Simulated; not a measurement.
## Ti-Zn stack of (111) layers: lattice stability ahead of a resistivity run

The plan: relax Ti-Zn stack of (111) layers, check its phonons, and, if the lattice is stable, compute its Eliashberg function and ρ(T).

Main program and level: unnamed code; DFT LDA, scalar-relativistic, plane waves, PAW; PAW set soft_1.

Most raw output is cut from this account.

## Step 1: Starting point

The cell holds 2 atoms: 1 Ti and 1 Zn. Its edges and angles: a = 2.776 Å, b = 2.776 Å, c = 13.267 Å, α = 90.0°, β = 90.0°, γ = 120.0°. Vacuum lies along c.

## Step 2: Relaxing cell and atoms

The structure is brought to rest under this functional.

input.yaml reads:

```yaml
crystal:
  lattice:
    - [2.77596, 0.0, 0.0]
    - [-1.38798, 2.40405, 0.0]
    - [0.0, 0.0, 13.26656]
  atoms:
    - { symbol: Ti, position: [0.0, 0.0, 0.4145762] }
    - { symbol: Zn, position: [0.33333333, 0.66666667, 0.5854238] }
  periodic: [true, true, false]
kpoints:
  mp_grid: { grid: [12, 12, 1] }
hamiltonian:
  xc: lda
  pseudopotentials: { kind: paw, paw: { folder: soft_1 }, xc_functional: pbe }
scf:
  occupations: { method: gaussian, width: 0.1 }
output:
  forces: true
  stress: true
  eigenvalues: true
relax:
  adjacent_minimum: "off"
  f_tol: 0.005
  max_steps: 80
  cell: { stress_2d_tol: 0.02 }
```

The run is started by

```console
> dft run input.yaml --threads 4 --pin off --max-ram 12288MiB --backend cpu --events-out ev --progress --plain --runs-dir out
```

Wall time 16 s (4 threads of Arm Neoverse V1, shared host); peak memory 0.47 GiB; 60 s of CPU time.

Step by step:

```tsv
step	energy less that of the first step (eV)	largest force component (eV/Å)	volume (Å³)
1	0.0000	0.1780	189.08
2	-0.1584	0.2084	174.78
3	-0.2041	0.2491	157.23
4	-0.2225	0.0686	163.32
5	-0.2240	0.0186	162.29
6	-0.2241	0.0003	162.04
7*	-0.2229	0.0006	162.04
```

Relaxation steps marked * repeat the geometry before them on a plane-wave basis chosen anew for their cell, so energy and pressure can jump there.

Forces are held to the 6 operations that the run works with; a distortion that breaks them can't arise in this run.

```tsv
cell as run	before	after	change
a (Å)	2.776	2.570	-7.4 %
b (Å)	2.776	2.570	-7.4 %
```

The atoms that moved most (Å, along periodic axes as changes of fractional coordinates times the final cell, across vacuum about the mean position):

```tsv
atom	dx	dy	dz	length
Ti1	0.000	0.000	-0.058	0.058
Zn2	0.000	0.000	0.058	0.058
```

Final coordinates:

```
Ti Zn
1.0
     2.56982    0.00000    0.00000
    -1.28491    2.22553    0.00000
     0.00000    0.00000   28.33312
Ti Zn
1 1
Direct
  0.00000 0.00000 0.19208
  0.33333 0.66667 0.27616
```

This step gave:

```
metallic on mesh  : yes
gap on the k-mesh : 0 eV
```

The relaxation ends with a largest force component of 5.8e-4 eV/Å.

## Step 3: Relaxing tightly for phonons

Phonons are second derivatives about the minimum, so the remaining forces must be small: the thresholds are tightened.

input.yaml, the sections that differ from step 2:

```yaml
crystal:
  lattice:
    - [2.5698218999, 0.0, 0.0]
    - [-1.28491095, 2.2255310485, 0.0]
    - [0.0, 0.0, 28.3331198725]
  atoms:
    - { symbol: Ti, position: [0.0, 0.0, 0.1920797024] }
    - { symbol: Zn, position: [0.3333333333, 0.6666666667, 0.2761553547] }
  periodic: [true, true, false]
scf:
  occupations: { method: methfessel_paxton, width: 0.2 }
relax:
  adjacent_minimum: "off"
  f_tol: 0.001
  max_steps: 60
  cell: { stress_2d_tol: 0.002 }
# kpoints, hamiltonian, output: as in step 2
```

Run time: 11 s. Hardware: 4 threads; peak memory 0.44 GiB; 39 s of CPU time.

Little changed from the start: no atom moved by 0.005 Å and no cell edge by 0.1 %.

## Step 4: Lattice stability: q 2×2×1, k 8×8×1

Couplings are defined for a stable lattice alone, so phonons come first.

input.yaml, the sections that differ from step 3:

```yaml
crystal:
  lattice:
    - [2.5673180799, 0.0, 0.0]
    - [-1.28365904, 2.2233626767, 0.0]
    - [0.0, 0.0, 28.3331198725]
  atoms:
    - { symbol: Ti, position: [0.0, 0.0, 0.1919875888] }
    - { symbol: Zn, position: [0.3333333333, 0.6666666667, 0.2762474683] }
  periodic: [true, true, false]
kpoints:
  mp_grid: { grid: [8, 8, 1] }
output:
  eigenvalues: true
phonons:
  method: dfpt
  qmesh: [2, 2, 1]
  temperatures: { t_max: 1000, t_step: 50 }
  qpath:
    path:
      - [0.0, 0.0, 0.0]
      - [0.5, 0.0, 0.0]
      - [0.33333333, 0.33333333, 0.0]
      - [0.0, 0.0, 0.0]
    npoints: 10
# hamiltonian, scf: as in step 3
# relax: removed
```

The job ended after 19 s (4 threads; peak memory 0.6 GiB; 71 s of CPU time).

Numbers from this step:

```
share of imaginary modes in the plain interpolation between solved wavevectors : 0.1663
highest frequency, solved or plainly interpolated                              : 219.3 cm⁻¹
```

Solved on the 2×2×1 mesh alone; all other wavevectors are interpolated. The phonon branches at the labelled points (cm⁻¹):

```tsv
point	branch 1	branch 2	branch 3	branch 4	branch 5	branch 6
Γ	0	0	0	93	93	169
halfway	-86	54	92	137	153	168
M	-135	40	126	127	198	219
halfway	-140	80	125	150	188	213
K	-146	103	140	157	194	196
halfway	-99	62	115	132	157	178
Γ	0	0	0	93	93	169
```

Lowest modes at the softest wavevector of the mesh. Modes at q = (0.500, 0.000, 0.000), with each element's share of the kinetic energy (negative means imaginary):

```tsv
mode	frequency (cm⁻¹)	Ti %	Zn %
1	-135.1	95	5
2	39.7	82	18
3	126.4	8	92
4	127.1	20	80
5	197.6	92	8
6	219.3	3	97
```

Displacements in mode 1 (-135.1 cm⁻¹), the largest set to 1, in the home cell:
```
Ti1 -0.10 -0.06  1.00
Zn2  0.13  0.07  0.15
```

Displacements in mode 2 (39.7 cm⁻¹), the largest set to 1, in the home cell:
```
Ti1  1.00  0.58  0.06
Zn2 -0.05 -0.03  0.46
```

Among the solved wavevectors the lowest mode, translations apart, is -135 cm⁻¹, imaginary.

## Step 5: Lattice stability: q 3×3×1, k 9×9×1

An imaginary mode on so few k-points may come from the sampling, so the phonons are repeated with another q and k mesh.

input.yaml, as its differences from that of step 4:

```diff
@@ -10,3 +10,3 @@
 kpoints:
-  mp_grid: { grid: [8, 8, 1] }
+  mp_grid: { grid: [9, 9, 1] }
 hamiltonian:
@@ -20,3 +20,3 @@
   method: dfpt
-  qmesh: [2, 2, 1]
+  qmesh: [3, 3, 1]
   temperatures: { t_max: 1000, t_step: 50 }
```

Elapsed: 43 s, on 4 threads; peak memory 0.71 GiB; 2.7 min of CPU time.

Numbers from this step:

```
share of imaginary modes in the plain interpolation between solved wavevectors : 0.2268
highest frequency, solved or plainly interpolated                              : 222.1 cm⁻¹
```

Solved on the 3×3×1 mesh alone; all other wavevectors are interpolated. Phonon branches along the path, in cm⁻¹:

```tsv
point	branch 1	branch 2	branch 3	branch 4	branch 5	branch 6
Γ	0	0	0	92	92	173
halfway	-40	94	108	147	166	210
M	-123	-62	102	134	207	218
halfway	-135	-120	83	146	152	203
K	-147	-146	-127	117	177	181
halfway	-64	98	112	138	175	204
Γ	0	0	0	92	92	173
```

Lowest modes at the softest wavevector of the mesh. Modes at q = (0.333, 0.333, 0.000), with each element's share of the kinetic energy (negative means imaginary):

```tsv
mode	frequency (cm⁻¹)	Ti %	Zn %
1	-146.6	93	7
2	-145.8	100	0
3	-126.9	95	5
4	116.6	5	95
5	177.4	7	93
6	181.1	0	100
```

Displacements in mode 1 (-146.6 cm⁻¹), the largest set to 1, in the home cell (x, y, z of the real part, then of the imaginary part):
```
Ti1 0.00 0.00 1.00 0.00 0.00 0.00
Zn2 0.00 0.17 0.00 0.17 0.00 0.00
```

Displacements in mode 3 (-126.9 cm⁻¹), the largest set to 1, in the home cell (x, y, z of the real part, then of the imaginary part):
```
Ti1  0.00  1.00  0.00 -1.00  0.00  0.00
Zn2  0.00  0.00  0.28  0.00  0.00  0.00
```

The modes has structure finer than the step of the table below, so its rows give means over 10 cm⁻¹, whole bins alone (the curve runs from -157 to 239 cm⁻¹). Peaks (cm⁻¹: height): Ti -122.0: 0.0204, -109.6: 0.0182, -69.8: 0.0144, 106.8: 0.0119, 141.6: 0.0245, 166.5: 0.0111, 203.8: 0.0196; Zn 99.3: 0.0457, 136.7: 0.0432, 193.9: 0.0287.

Phonopy on the run's constants, 21x21x1 mesh, Gaussian sigma 2.8 cm⁻¹. Modes against wavenumber; means over each step; values in 1/cm⁻¹/cell:

```tsv
wavenumber (cm⁻¹)	Ti	Zn
-150	0.00459	1.8e-4
-140	0.0135	7.1e-4
-130	0.0156	9.6e-4
-120	0.0161	0.00113
-110	0.0158	9.8e-4
-100	0.00828	6.0e-4
-90	0.00808	7.8e-4
-80	0.00473	4.4e-4
-70	0.0124	0.00118
-60	0.00888	0.00112
-50	0.00314	7.0e-4
-40	0.00494	0.00144
-30	0.00138	4.7e-4
-20	0.00288	0.00125
-10	0.00210	0.00163
0	6.9e-4	9.0e-4
10	0.00191	0.00208
20	0.00375	0.00381
30	0.00247	0.00109
40	0.00348	0.00148
50	0.00492	0.00220
60	0.00328	0.00335
70	0.00315	0.00514
80	0.00453	0.00831
90	0.00809	0.0234
100	0.0106	0.0417
110	0.00873	0.0209
120	0.00441	0.00728
130	0.00705	0.0143
140	0.0220	0.0334
150	0.0108	0.0146
160	0.00661	0.0152
170	0.00902	0.0137
180	0.00810	0.0124
190	0.0105	0.0206
200	0.0151	0.0239
210	0.0164	0.0124
220	0.0114	0.00388
230	5.4e-4	8.9e-5
```

No LO-TO term; unit eigenvectors of the mass-weighted matrix. The modes at Γ (shares of kinetic energy by element, %):

```tsv
mode	frequency (cm⁻¹)	symmetry	Ti %	Zn %
1	0.0	unnamed	42	58
2	0.0	unnamed	42	58
3	0.0	unnamed	42	58
4	91.8	E	58	42
5	91.8	E	58	42
6	173.3	A1	58	42
```

Displacements in mode 5 (91.8 cm⁻¹), the largest set to 1:
```
Ti1  1.00 -0.26  0.00
Zn2 -0.73  0.19  0.00
```

Displacements in mode 6 (173.3 cm⁻¹), the largest set to 1:
```
Ti1  0.00  0.00  1.00
Zn2  0.00  0.00 -0.73
```

Among the solved wavevectors the lowest mode, translations apart, is -147 cm⁻¹, imaginary.

## Step 6: Phonons: Fermi–Dirac smearing of 0.3 eV

The phonons are repeated on the same meshes with a wide Fermi–Dirac smearing, to see whether the soft mode comes from sharp features of the Fermi surface.

input.yaml, as its differences from that of step 5:

```diff
@@ -15,3 +15,3 @@
 scf:
-  occupations: { method: methfessel_paxton, width: 0.2 }
+  occupations: { method: fermi_dirac, width: 0.3 }
 output:
```

Run time: 46 s. Hardware: 4 threads; peak memory 0.74 GiB.

Numbers from this step:

- share of imaginary modes in the plain interpolation between solved wavevectors: 0.1255
- highest frequency, solved or plainly interpolated: 248.3 cm⁻¹

Solved on the 3×3×1 mesh alone; all other wavevectors are interpolated. Phonon branches along the path, in cm⁻¹:

```tsv
point	branch 1	branch 2	branch 3	branch 4	branch 5	branch 6
Γ	0	0	0	88	88	169
halfway	12	78	116	122	171	191
M	-62	96	115	143	216	248
halfway	-65	104	136	160	206	233
K	-69	104	176	184	192	204
halfway	-17	104	109	135	178	199
Γ	0	0	0	88	88	169
```

Lowest modes at the softest wavevector of the mesh. The modes at q = (-0.333, -0.333, 0.000) (shares of kinetic energy by element, %) (negative means imaginary):

```tsv
mode	frequency (cm⁻¹)	Ti %	Zn %
1	-69.1	92	8
2	104.1	6	94
3	175.9	22	78
4	184.4	8	92
5	192.2	94	6
6	204.0	78	22
```

Displacements in mode 1 (-69.1 cm⁻¹), the largest set to 1, in the home cell (x, y, z of the real part, then of the imaginary part):
```
Ti1  0.00  0.00  1.00  0.00  0.00  0.00
Zn2  0.00  0.18  0.00 -0.18  0.00  0.00
```

Displacements in mode 6 (204.0 cm⁻¹), the largest set to 1, in the home cell (x, y, z of the real part, then of the imaginary part):
```
Ti1  0.98  0.21  0.00 -0.21  0.98  0.00
Zn2  0.45 -0.09  0.00 -0.09 -0.45  0.00
```

Among the solved wavevectors the lowest mode, translations apart, is -69.1 cm⁻¹, imaginary.

Between step 5 and this run (occupations Fermi-Dirac and smearing width 0.3 eV) the value for the highest frequency, solved or plainly interpolated moves from 222 cm⁻¹ to 248 cm⁻¹ (+12 %).

## Step 7: Summary of results

| Property | Result |
| --- | --- |
| phonon run of the rows without a label of their own | LDA, q 3×3×1, k 9×9×1 |
| softest mode on the q mesh | -147 cm⁻¹ at q = (0.333, 0.333, 0) |
| highest frequency, solved or plainly interpolated | 222 cm⁻¹ |

**Reading.** The lattice is dynamically unstable at this level: a mode at q = (0.333, 0.333, 0) is imaginary, 147i cm⁻¹, so no harmonic coupling constant or resistivity is defined for this structure. These meshes are coarse, and single modes of a metal can move by tens of cm⁻¹ with the k mesh. The coarser mesh found an imaginary mode at another wavevector, which this mesh lacks. The phonon runs are not spin-polarised. The PAW files were made for PBE; under other functionals the run regenerates their frozen core. The structure was built by hand as an ordered model, and its stability against other phases was not tested.

[Logs are printed without paths, hosts, clocks, repeated set-up lines and the standing remarks that a program may print on its own settings, such as how far it seeks lower states.]

[Hosts, paths, dates, database ids (printed as entryN), source tags and the programs' standing remarks are cut or masked in the printed files.]
